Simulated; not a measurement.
# The gap of AlGaP2 (zincblende [001] superlattice): a ladder of methods and an error budget

Wanted: the gap of AlGaP2 (zincblende [001] superlattice) by functionals, hybrids and G0W0, carried to the basis limit, with what remains uncertain.

Main program and level: unnamed code; density functionals, hybrids, G0W0, plane waves, PAW.

## Step 1: Set-up

The cell holds 12 atoms: 3 Ga, 6 P and 3 Al. Its edges and angles: a = 3.830 Å, b = 3.830 Å, c = 16.219 Å, α = 90.0°, β = 90.0°, γ = 90.0°. It derives from GaP. Regions: GaP, 6 atoms (3 Ga and 3 P); AlP, 6 atoms (3 Al and 3 P). The structure's axis is c.

The structure was relaxed with LDA. The runs that relaxed it are not among those shown. The default PAW set here is soft_2. Its files were made with PBE.

## Step 2: LDA bands

Levels along a band path, at the cheap level, show where the edges lie and whether the meshes to come will hold them.

This step: DFT, LDA, plane waves, PAW.

input.yaml reads:

```yaml
crystal:
  lattice:
    - [3.8303724008, 0.0, 0.0]
    - [0.0, 3.8303724008, 0.0]
    - [0.0, 0.0, 16.2185947148]
  atoms:
    - { symbol: Ga, position: [0.0, 0.0, 0.042932529] }
    - { symbol: P, position: [0.5, 0.0, 0.1256594997] }
    - { symbol: Ga, position: [0.5, 0.5, 0.2083142228] }
    - { symbol: P, position: [0.0, 0.5, 0.2909689459] }
    - { symbol: Ga, position: [0.0, 0.0, 0.3736959166] }
    - { symbol: P, position: [0.5, 0.0, 0.4567228948] }
    - { symbol: Al, position: [0.5, 0.5, 0.5403833102] }
    - { symbol: P, position: [0.0, 0.5, 0.6243133087] }
    - { symbol: Al, position: [0.0, 0.0, 0.7083142228] }
    - { symbol: P, position: [0.5, 0.0, 0.7923151369] }
    - { symbol: Al, position: [0.5, 0.5, 0.8762451354] }
    - { symbol: P, position: [0.0, 0.5, 0.9599055508] }
kpoints:
  mp_grid: { grid: [6, 6, 2] }
  band_path:
    path:
      - [[0.0, 0.0, 0.0], [0.0, 0.5, 0.0], [0.5, 0.5, 0.0], [0.0, 0.0, 0.0], [0.0, 0.0, 0.5], [0.0, 0.5, 0.5], [0.5, 0.5, 0.5], [0.0, 0.0, 0.5]]
      - [[0.0, 0.5, 0.0], [0.0, 0.5, 0.5]]
      - [[0.5, 0.5, 0.0], [0.5, 0.5, 0.5]]
    npoints: 10
hamiltonian:
  xc: lda
scf:
  occupations: { method: fermi_dirac, width: 0.02 }
  n_extra_bands: 8
output:
  eigenvalues: true
  write_density: true
  write_potential: true
  elf: true
  volumetric_format: npy
```

The run is started by

```
$ dft run input.yaml --threads 3 --pin off --max-ram 92160MiB --backend cuda --events-out ev --progress --plain --runs-dir out --devices 1 --max-vram 13GiB  # rebuilt from the run's record
```

Numbers of over 12 decimals in the logs are rounded to 6 here.

The program printed:

```text
scf.n_extra_bands = 8 over 39 filled bands (N_el = 78.0): the run solves 47 bands
GPUs: using 1 of 1 available (devices: 1).
Engine: dft, x86_64-unknown-linux-gnu
Pseudopotentials: kind: paw
Pseudopotential: Ga, paw, valence charge 13, recommended cutoff 420 eV (normal), Ga.paw
Pseudopotential: P, paw, valence charge 5, recommended cutoff 420 eV (normal), P.paw
Pseudopotential: Al, paw, valence charge 3, recommended cutoff 420 eV (normal), Al.paw
Functional definition: SPW92
  exchange = slater_x
  correlation = pw_c
device memory: the entry about to start is reckoned to put 3.1 GiB on a device that reports 36.8 GiB free (of which the cap on the GPU budget leaves the run 13.0 GiB)
GPU FFT provider: cuFFT
GPU libraries: cuBLAS 13.8.2, cuFFT 12.4.0, cuSOLVER 12.3.4
Crystal: 12 atoms, lattice volume = 237.955 Å³
Basis set: ecut = 420 eV, 4647 PW (Γ)
Bands: 47, of which v1, the nominal top of the filled ones, is band 39 counted from 1 (38 counted from 0)
Symmetry: 8 space group operations
Space group: P-4m2 (ITA 115), of the structure as read, at distance tolerance 6.2e-5 Å
k-points: 20 of 72
Non-local potential: Ga, projectors of the file, l = 0: 2, l = 1: 2, l = 2: 3, l = 3: 1
Non-local potential: P, projectors of the file, l = 0: 2, l = 1: 2, l = 2: 2
Non-local potential: Al, projectors of the file, l = 0: 2, l = 1: 2, l = 2: 1
PAW form: soft (Blöchl's): semilocal exchange-correlation on the pseudo side does not see the compensation charge
PAW frozen core: Ga, regenerated for the run's functional, and the local potential with it (the file was generated under x = pbe(κ = 0.804, μ = 0.219515), c = pbe(β = 0.066725))
PAW frozen core: P, regenerated for the run's functional, and the local potential with it (the file was generated under x = pbe(κ = 0.804, μ = 0.219515), c = pbe(β = 0.066725))
PAW frozen core: Al, regenerated for the run's functional, and the local potential with it (the file was generated under x = pbe(κ = 0.804, μ = 0.219515), c = pbe(β = 0.066725))
PAW one-centre angular grid: Ga, 590 points (default); XC on 64 Gauss nodes
PAW one-centre angular grid: P, 110 points (default); XC on 64 Gauss nodes
PAW one-centre angular grid: Al, 110 points (default); XC on 64 Gauss nodes
Initial density: superposition of atomic densities (neutral atoms: chi_scale 0, normalization atom), corrected by the library's trained network
Initial wavefunctions: pseudopotential atomic-orbital guess
GPU buffer pool allocated for 87480 grid points (all kernels)
GPU transforms: local potential and band sums: pruned to the plane-wave sphere, on 25×25×120
Functional: x = slater, c = lda
SCF iter   1: F=—  HF=-17021.406685 eV  |F-HF|=—  |Δ(HF+E_count)|=         —  Δρ=5.65e-3  dr2=7.82e-2  ethr=1.77e-3  ⟨swp⟩=10.7  Hψ=4697  notcnv=0
preconditioner: auto → Resta (q_TF=auto, 2.265 Å⁻¹)  ε∞=4.2  [insulator: Δε(μ)=1.309 eV  Ē_g=11.804 eV  σ=0.020 eV  W_gap=1.00  n_scr=46 (ndim 8)  ℏωp=21.3 eV  f_vac=0.000  D(μ)=0.00/eV (n_scr^D=0)  ε∞_Penn≈4.2]
SCF iter   2: F=—  HF=-17021.388237 eV  |F-HF|=—  |Δ(HF+E_count)|=   1.84e-2  Δρ=2.84e-3  dr2=1.63e-2  ethr=1.00e-4  ⟨swp⟩=2.8  Hψ=1514  notcnv=0  defer=80
SCF iter   3: F=—  HF=-17021.384668 eV  |F-HF|=—  |Δ(HF+E_count)|=   3.57e-3  Δρ=5.94e-4  dr2=1.73e-3  ethr=2.09e-5  ⟨swp⟩=2.8  Hψ=1412  notcnv=0  defer=80
SCF iter   4: F=—  HF=-17021.384487 eV  |F-HF|=—  |Δ(HF+E_count)|=   1.82e-4  Δρ=2.08e-4  dr2=1.33e-4  ethr=2.22e-6  ⟨swp⟩=3.2  Hψ=1893  notcnv=0  defer=80
SCF iter   5: F=—  HF=-17021.384431 eV  |F-HF|=—  |Δ(HF+E_count)|=   5.56e-5  Δρ=6.01e-5  dr2=1.15e-5  ethr=1.71e-7  ⟨swp⟩=2.4  Hψ=1640  notcnv=0  defer=80
SCF iter   6: F=—  HF=-17021.384497 eV  |F-HF|=—  |Δ(HF+E_count)|=   6.64e-5  Δρ=3.53e-5  dr2=2.78e-6  ethr=1.47e-8  ⟨swp⟩=2.0  Hψ=1726  notcnv=0  defer=80
SCF iter   7: F=—  HF=-17021.384496 eV  |F-HF|=—  |Δ(HF+E_count)|=   9.59e-7  Δρ=1.45e-5  dr2=4.19e-7  ethr=3.57e-9  ⟨swp⟩=2.0  Hψ=1568  notcnv=0  defer=80
SCF iter   8: F=-17021.384496 eV  HF=-17021.384496 eV  |F-HF|=2.48e-8  |Δ(HF+E_count)|=   5.37e-8  Δρ=3.43e-6  dr2=3.14e-8  ethr=1.28e-10  ⟨swp⟩=11.6  Hψ=3723  notcnv=0
SCF 1 converged in 8 iterations: F = -17021.384496 eV  dr2 = 3.14e-8
[...]
device memory: the entry about to start is reckoned to put 3.3 GiB on a device that reports 40.5 GiB free (of which the cap on the GPU budget leaves the run 13.0 GiB)
NSCF: frozen V_eff on 93 k-points
SCF converged after 8 iterations
Free energy (F): -17021.384496 eV
Harris-Foulkes:  -17021.384496 eV  (|F-HF|=2.48e-8)
Internal energy: -17021.384496 eV  (E = F + TS)
E sigma→0 (E₀):  -17021.384496 eV
Fermi energy:    6.807333 eV
--- Per-component energies (eV) ---
  E_band       = -190.254406
  E_kinetic    = 846.636142
  E_local      = -11135.880035  (includes V_loc(G=0)·N_el)
  E_nonlocal   = 1526.677637
  E_hartree    = 5254.567953
  E_xc         = -694.607162
  E_vxc        = -632.890836  (∫ρ·V_xc dr)
  E_paw        = -10309.521548  (= ΣΔE_a)
  E_vpaw       = -1303.918746  (= ΣTr[D̂ρ^β])
  E_aug_tail   = -0.000350  (compensation charges beyond the density's cutoff)
  E_ewald      = -2515.313832
  E_core_change = 6.056698  (= ΣΔE_core)
  E_smearing   = -0.000000  (= −TS)
  E_closure    = 0.000000  (closes the sum)
  Σ components = -17021.384496   (vs F -17021.384496, Δ=0.00e0)
--- Band table (eV; the first three rows and the last of 20) ---
  k-point 0: bands = [... 35 lower, 5.2025, 6.1315, 6.1410, 6.1410, 7.4815, 7.8402, 7.9693, 8.1522, ... 4 higher]
  k-point 1: bands = [... 35 lower, 5.6723, 5.6723, 5.9711, 5.9711, 7.4652, 7.7826, 8.1912, 8.2433, ... 4 higher]
  k-point 2: bands = [... 35 lower, 5.3086, 5.4299, 5.6155, 6.0540, 7.9391, 8.5193, 8.5281, 9.0115, ... 4 higher]
  k-point 19: bands = [... 35 lower, 3.3749, 3.4233, 3.4406, 3.4406, 7.8906, 7.8906, 8.2601, 8.2601, ... 4 higher]
```

Wall time 8.3 s (1 × NVIDIA H100 80GB HBM3 (shared by 6 runs) with 3 threads of AMD EPYC 7R13 (Zen 3), shared host); peak memory 1 GiB.

This step gave:

```
filled bands         : 39
gap                  : 1.324 eV
valence top at       : Γ
conduction bottom at : Z
least direct gap     : 1.341 eV
```

The gap is indirect, with the least direct gap 0.016 eV higher.

The electronic bands at the labelled points (eV, zero at the top of the highest nominally filled band):

```
    point  band 36  band 37  band 38  band 39  band 40  band 41  band 42  band 43
        Γ    -0.94    -0.01     0.00     0.00     1.34     1.70     1.83     2.01
  halfway    -0.83    -0.68    -0.67    -0.22     2.10     2.47     2.56     2.68
        X    -1.05    -1.04    -1.01    -1.01     2.31     2.53     2.62     2.97
  halfway    -1.82    -1.82    -1.79    -1.79     2.51     2.65     2.71     2.79
        M    -2.51    -2.50    -2.50    -2.48     1.36     1.36     1.80     2.12
  halfway    -1.57    -1.57    -1.03    -1.01     2.35     3.28     3.36     3.63
        Γ    -0.94    -0.01     0.00     0.00     1.34     1.70     1.83     2.01
  halfway    -0.65    -0.21    -0.07    -0.07     1.33     1.67     1.88     2.14
        Z    -0.47    -0.47    -0.17    -0.17     1.32     1.64     2.05     2.10
  halfway    -0.81    -0.71    -0.52    -0.31     2.19     2.31     2.59     2.80
        R    -1.00    -1.00    -0.99    -0.97     1.92     2.23     3.04     3.25
  halfway    -2.03    -2.02    -1.80    -1.80     2.25     2.38     2.48     2.62
        A    -2.77    -2.72    -2.70    -2.70     1.75     1.75     2.12     2.12
  halfway    -1.37    -1.32    -1.09    -1.06     2.83     2.94     3.27     3.41
        Z    -0.47    -0.47    -0.17    -0.17     1.32     1.64     2.05     2.10
jump to X    -1.05    -1.04    -1.01    -1.01     2.31     2.53     2.62     2.97
  halfway    -1.05    -1.05    -1.01    -1.00     2.07     2.36     2.88     3.14
        R    -1.00    -1.00    -0.99    -0.97     1.92     2.23     3.04     3.25
jump to M    -2.51    -2.50    -2.50    -2.48     1.36     1.36     1.80     2.12
  halfway    -2.60    -2.56    -2.56    -2.55     1.50     1.50     1.96     2.26
        A    -2.77    -2.72    -2.70    -2.70     1.75     1.75     2.12     2.12
```

Electrostatic potential energy in the ca plane at fractional y = 0.000, with atoms of Ga and P and Al within 0.2 Å of it. With pseudopotentials it is smooth inside the atoms' cores, unlike the true potential.

Values in eV, 6 rows by 16 columns, each cell a mean:
```
-15  -7   9  10   9 -10 -13   7  10  10  -1  -8   1  10  10   6
  1  -4  -5   9  10   4  -1  -9   8  10   6   0  -7   2  10   9
  8 -27 -39   7  10   9  -9 -51   1  10  10   5 -45 -20   9  10
  8 -20 -31   8  10   9  -5 -42   3  10   9   5 -36 -14   9  10
 -4  -2   3  10  10   0  -4   1   9  10   4  -5   0   6  10   8
-16  -9   9  11   9 -12 -14   7  10  10  -2  -5   0  10  10   5
```
Columns run along c (16.2 Å; values clipped at the 3rd and 97th percentile), rows up along a (3.8 Å). Atoms in or near the plane, at fractional coordinates: Ga at (0.04, 0.00), P at (0.13, 0.50), Ga at (0.37, 0.00), P at (0.46, 0.50), Al at (0.71, 0.00), P at (0.79, 0.50).

ELF in the ca plane at fractional y = 0.000, with atoms of Ga and P and Al within 0.2 Å of it. It is the smooth field of the valence electrons, not physical close to the nuclei.

Values, 6 rows by 16 columns, each cell a mean:
```
0.14 0.30 0.31 0.04 0.13 0.19 0.20 0.39 0.08 0.07 0.23 0.20 0.62 0.21 0.04 0.19
0.30 0.75 0.65 0.22 0.06 0.22 0.61 0.72 0.40 0.05 0.15 0.67 0.86 0.58 0.11 0.10
0.33 0.59 0.36 0.43 0.03 0.16 0.70 0.21 0.66 0.09 0.07 0.64 0.35 0.58 0.27 0.03
0.34 0.70 0.47 0.39 0.03 0.18 0.73 0.38 0.61 0.08 0.08 0.66 0.53 0.61 0.23 0.04
0.26 0.63 0.60 0.14 0.08 0.23 0.47 0.69 0.28 0.05 0.18 0.57 0.86 0.49 0.08 0.13
0.13 0.22 0.20 0.03 0.15 0.17 0.16 0.27 0.05 0.08 0.23 0.12 0.45 0.12 0.03 0.21
```
Columns run along c (16.2 Å), rows up along a (3.8 Å). Atoms in or near the plane, at fractional coordinates: Ga at (0.04, 0.00), P at (0.13, 0.50), Ga at (0.37, 0.00), P at (0.46, 0.50), Al at (0.71, 0.00), P at (0.79, 0.50).

## Step 3: LDA+SOC

Spin-orbit coupling can split or shift the edges; a non-collinear run measures by how much.

This step: DFT, LDA with spin-orbit coupling, plane waves, PAW.

input.yaml, the sections that differ from step 2:

```yaml
kpoints:
  mp_grid: { grid: [6, 6, 2] }
  band_path:
    path:
      - [0.0, 0.0, 0.0]
      - [0.0, 0.5, 0.0]
      - [0.5, 0.5, 0.0]
      - [0.0, 0.0, 0.5]
      - [0.0, 0.5, 0.5]
      - [0.5, 0.5, 0.5]
    npoints: 1
scf:
  occupations: { method: fixed }
  n_extra_bands: 16
magnetization:
  noncollinear: true
  spin_orbit: true
output:
  eigenvalues: true
# crystal, hamiltonian: as in step 2
```

The program printed:

```text
[...]
GPUs: using 1 of 1 available (devices: 1).
[...]
non-collinear run that drives no moment, with spin-orbit: no starting moment large enough to seed its density (crystal.atoms[].spin), no starting occupations that ask for one, no magnetisation constraint and no magnetic field, so the semilocal B_xc is pinned to zero
[...]
GPU FFT provider: cuFFT
[...]
k-point 0: bands = [... 74 lower, 6.1606, 6.1606, 6.1663, 6.1663, 7.4814, 7.4814, 7.8404, 7.8404, ... 12 higher]
  k-point 1: bands = [... 74 lower, 5.9509, 5.9509, 5.9938, 5.9938, 7.4651, 7.4651, 7.7825, 7.7825, ... 12 higher]
  k-point 2: bands = [... 74 lower, 5.6101, 5.6193, 6.0540, 6.0563, 7.9388, 7.9392, 8.5167, 8.5213, ... 12 higher]
  k-point 19: bands = [... 74 lower, 3.4394, 3.4394, 3.4468, 3.4468, 7.8896, 7.8896, 7.8907, 7.8907, ... 12 higher]
[key lines of the parts left out:]
SCF converged after 9 iterations
Magnetization: |M| = 0.0000 μB,  M = (+0.0000, +0.0000, +0.0000) μB
Free energy (F): -17021.628059 eV
Fermi energy:    6.166261 eV
```

It took 12 s on 1 × NVIDIA H100 80GB HBM3 (shared by 6 runs) with 3 threads; peak memory 1.1 GiB.

Numbers from this step:

```yaml
gap: 1.299 eV
valence_top_at: Γ
conduction_bottom_at: Z
least_direct_gap: 1.315 eV
```

The gap stands −0.03 eV against LDA.

## Step 4: HSE06

HSE06 mixes in a quarter of exact exchange at short range. Exchange couples all pairs of k points, which makes a full band path dear, so levels are read on the mesh and at chosen points.

This step: DFT, HSE06, plane waves, PAW.

Changes to input.yaml since step 3:

```diff
@@ -19,3 +19,3 @@
 kpoints:
-  mp_grid: { grid: [6, 6, 2] }
+  mp_grid: { grid: [4, 4, 2] }
   band_path:
@@ -30,9 +30,6 @@
 hamiltonian:
-  xc: lda
+  xc: hse06
 scf:
   occupations: { method: fixed }
-  n_extra_bands: 16
-magnetization:
-  noncollinear: true
-  spin_orbit: true
+  n_extra_bands: 8
 output:
```

The program printed:

```text
[...]
GPUs: using 1 of 1 available (devices: 1).
[...]
davidson cushion auto → on  (no smearing: the cushion is to keep the highest requested band from converging to the state above it; pin scf.eigensolver.cushion to override)
[...]
GPU FFT provider: cuFFT
GPU libraries: cuBLAS 13.8.2, cuFFT 12.4.0, cuSOLVER 12.3.4
Crystal: 12 atoms, lattice volume = 237.955 Å³
Basis set: ecut = 420 eV, 4647 PW (Γ)
[...]
E sigma→0 (E₀):  -17507.883246 eV
Fermi energy:    5.910809 eV
[...]
--- Band table (eV; the first three rows and the last of 12) ---
  k-point 0: bands = [... 35 lower, 4.8993, 5.8989, 5.8989, 5.9108, 8.0524, 8.4954, 8.6064, 8.8200, ... 4 higher]
  k-point 1: bands = [... 35 lower, 5.4007, 5.4162, 5.7264, 5.7264, 8.0548, 8.3800, 8.8743, 8.9230, ... 4 higher]
  k-point 2: bands = [... 35 lower, 5.0092, 5.1918, 5.2162, 5.6628, 8.8848, 9.3728, 9.4925, 9.5490, ... 4 higher]
  k-point 11: bands = [... 35 lower, 2.9392, 2.9447, 2.9904, 2.9904, 8.4621, 8.4621, 8.8463, 8.8463, ... 4 higher]
[key lines of the parts left out:]
Free energy (F): -17507.883246 eV
```

Run time: 39 s. Hardware: 1 × NVIDIA H100 80GB HBM3 (shared by 6 runs) with 3 threads; peak memory 1.7 GiB; 70 s of CPU time.

Numbers from this step:

```
gap                  : 2.142 eV
valence top at       : Γ
conduction bottom at : Γ
least direct gap     : 2.142 eV
```

The gap stands +0.82 eV against LDA, and the conduction bottom moves to Γ.

## Step 5: G0W0, 4×4×2 mesh, 179 empty bands, screening to 48 eV

Now the one-shot GW correction: screening in the RPA, then the self-energy of the levels asked for.

This step: G0W0 on LDA, plane waves, PAW.

Changes to input.yaml since step 4:

```diff
@@ -20,17 +20,11 @@
   mp_grid: { grid: [4, 4, 2] }
-  band_path:
-    path:
-      - [0.0, 0.0, 0.0]
-      - [0.0, 0.5, 0.0]
-      - [0.5, 0.5, 0.0]
-      - [0.0, 0.0, 0.5]
-      - [0.0, 0.5, 0.5]
-      - [0.5, 0.5, 0.5]
-    npoints: 1
 hamiltonian:
-  xc: hse06
+  xc: lda
 scf:
   occupations: { method: fixed }
-  n_extra_bands: 8
-output:
-  eigenvalues: true
+gw:
+  n_empty_bands: 179
+  ecut_chi: 48
+  qp_bands: [v4, c4]
+  qp_kpoints: band_edges
+  screening: { model: contour_deformation }
```

The program printed:

```text
GPUs: using 1 of 1 available (devices: 1).
[...]
GPU FFT provider: cuFFT
GPU libraries: cuBLAS 13.8.2, cuFFT 12.4.0, cuSOLVER 12.3.4
Crystal: 12 atoms, lattice volume = 237.955 Å³
Basis set: ecut = 420 eV, 4647 PW (Γ)
Bands: 51, of which v1, the nominal top of the filled ones, is band 39 counted from 1 (38 counted from 0)
Symmetry: 8 space group operations
[...]
k-points: 12 of 32
[...]
0    43      8.1533    -6.8761    -3.6839   -11.2739  0.7872     8.8730     8.8672  root
[...]
11    40      7.8915    -6.0017    -3.5452   -10.0822  0.7889     8.4299     8.4268  root
    11    41      7.8915    -6.0017    -3.5452   -10.0822  0.7889     8.4299     8.4268  root
    11    42      8.2650    -6.9745    -3.5662   -11.0848  0.7914     8.8123     8.8090  root
    11    43      8.2650    -6.9745    -3.5662   -11.0848  0.7914     8.8123     8.8090  root
[key lines of the parts left out:]
SCF converged after 8 iterations
Free energy (F): -17021.157969 eV
Fermi energy:    6.155881 eV
```

Elapsed: 30 s, on 1 × NVIDIA H100 80GB HBM3 (shared by 6 runs) with 3 threads; peak memory 1.4 GiB; 40 s of CPU time.

Numbers from this step:

- bands summed: 218
- RPA ε∞ on this mesh (eigenvalues): 9.306, 11.78, 11.78
- plane waves in the screening matrix: 167
- G0W0 gap on the mesh: 1.758 eV
- k of the valence top: 0, 0, 0
- k of the conduction bottom: 0, 0, 0
- starting gap on the mesh: 1.309 eV
- least direct G0W0 gap on the computed points: 1.758 eV

The gap on the mesh goes from 1.31 eV to 1.76 eV, a correction of +0.45 eV, though a band edge has moved to another state.

(Continued in part 2 of 2.)

[Paths, hosts, dates, memory and timing lines, banners, echoed tables and standing remarks are left out of the program output.]

[Logs are printed without paths, hosts, clocks, repeated set-up lines and the standing remarks that a program may print on its own settings, such as how far it seeks lower states.]

[Runs of the session that timed out or met a known fault of the program may be left out.]

[Cells called generated may have been cut or substituted from an entry of the Crystallography Open Database or the Materials Project.]

[Hosts, paths, dates, database ids (printed as entryN), source tags and the programs' standing remarks are cut or masked in the printed files.]
